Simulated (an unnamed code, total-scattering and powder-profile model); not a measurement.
## What does this PDF say?

The sample is crystalline NaHI2. Simulated PDF in the usual small-box form: Gaussian pair peaks weighted by bi bj/⟨b⟩² (atomic numbers for X-rays), the baseline −4πρ₀r, resolution damping and a Fourier cut at Qmax. Settings: X-ray weights (bi = Z), Uiso I 0.0054, Na 0.0095, H 0.0105 Å², Qmax 25 Å⁻¹, Qdamp 0.06 Å⁻¹, Qbroad 0 Å⁻¹, δ₂ 0 Å², r up to 20.0 Å.

r in Å, G in Å⁻²: 1.00 -0.3, 1.20 -0.4, 1.40 -0.5, 1.60 -0.5, 1.80 -0.5, 2.00 -0.6, 2.20 -0.7, 2.40 -0.8, 2.60 -0.9, 2.80 -0.9, 3.00 -0.8, 3.20 0.5, 3.40 0.1, 3.60 -1.0, 3.80 0.2, 4.00 -0.8, 4.20 1.0, 4.40 1.6, 4.60 -1.3, 4.80 1.2, 5.00 4.8, 5.20 -1.1, 5.40 -1.6, 5.60 -1.8, 5.80 -1.2, 6.00 -0.2, 6.20 3.8, 6.40 1.2, 6.60 0.5, 6.80 -1.9, 7.00 -2.1, 7.20 -2.2, 7.40 -1.8, 7.60 3.0, 7.80 0.6, 8.00 -1.3, 8.20 1.6, 8.40 -0.6, 8.60 1.4, 8.80 -1.9, 9.00 0.1, 9.20 0.9, 9.40 1.7, 9.60 -2.2, 9.80 -0.3, 10.00 0.4, 10.20 0.0, 10.40 3.9, 10.60 2.1, 10.80 1.2, 11.00 -2.5, 11.20 -1.9, 11.40 -2.0, 11.60 -1.4, 11.80 -0.4, 12.00 -2.1, 12.20 -1.5, 12.40 1.6, 12.60 1.4, 12.80 1.2, 13.00 1.3, 13.20 1.9, 13.40 1.0, 13.60 2.1, 13.80 -1.9, 14.00 -3.2, 14.20 -1.0, 14.40 2.0, 14.60 -0.2, 14.80 -1.1, 15.00 -0.7, 15.20 0.8, 15.40 1.2, 15.60 -1.7, 15.80 -0.4, 16.00 3.2, 16.20 0.8, 16.40 -2.3, 16.60 0.1, 16.80 -1.0, 17.00 -2.4, 17.20 -1.2, 17.40 2.5, 17.60 1.9, 17.80 0.0, 18.00 0.1, 18.20 2.8, 18.40 -1.5, 18.60 -1.3, 18.80 2.6, 19.00 -0.1, 19.20 -1.6, 19.40 -0.3, 19.60 -1.7, 19.80 -1.0, 20.00 1.7

**Question.** Assign the peaks at low r and give the coordination.

| maximum (Å) | G (Å⁻²) | heaviest pairs near it |
| --- | --- | --- |
| 3.28 | 0.9 | I–Na 3.282 Å, 3 per I on average |
| 3.84 | 0.3 | I–I 3.838 Å, 1 per I on average |

Weights bi bj/⟨b⟩² an atom pair: I–I 3.23, I–Na 0.67, I–H 0.06, Na–Na 0.14, Na–H 0.01, H–H 0.00.

Further pairs under 3.3 Å, not among the heaviest above: I–H 1.919 Å, 1 per I.

Below the shortest distance G follows −4πρ₀r with ρ₀ = 0.0267 Å⁻³, a slope of -0.335 Å⁻³. The cut at Qmax adds ripples of period 2π/Qmax = 0.25 Å.

The structure:

Space group R-3m (no. 166), a = 4.9468 Å, c = 21.2107 Å.

| site | atom | x | y | z |
| --- | --- | --- | --- | --- |
| 6c | I | 2/3 | 1/3 | 0.9238 |
| 3a | Na | 0 | 0 | 0 |
| 3b | H | 2/3 | 1/3 | 5/6 |

The structure is made up (other elements in a known structure type) and was relaxed with DFT (PBE) in that symmetry; it need not be stable.

Cost of the run (unnamed code, cell relaxation, PBE, NaHI2, 4 atoms, k-mesh 7×7×7, cutoff 420 eV): 28 s of wall time on 4 threads of Arm Neoverse N1, shared host.

[A formula made up here can match a known compound.]
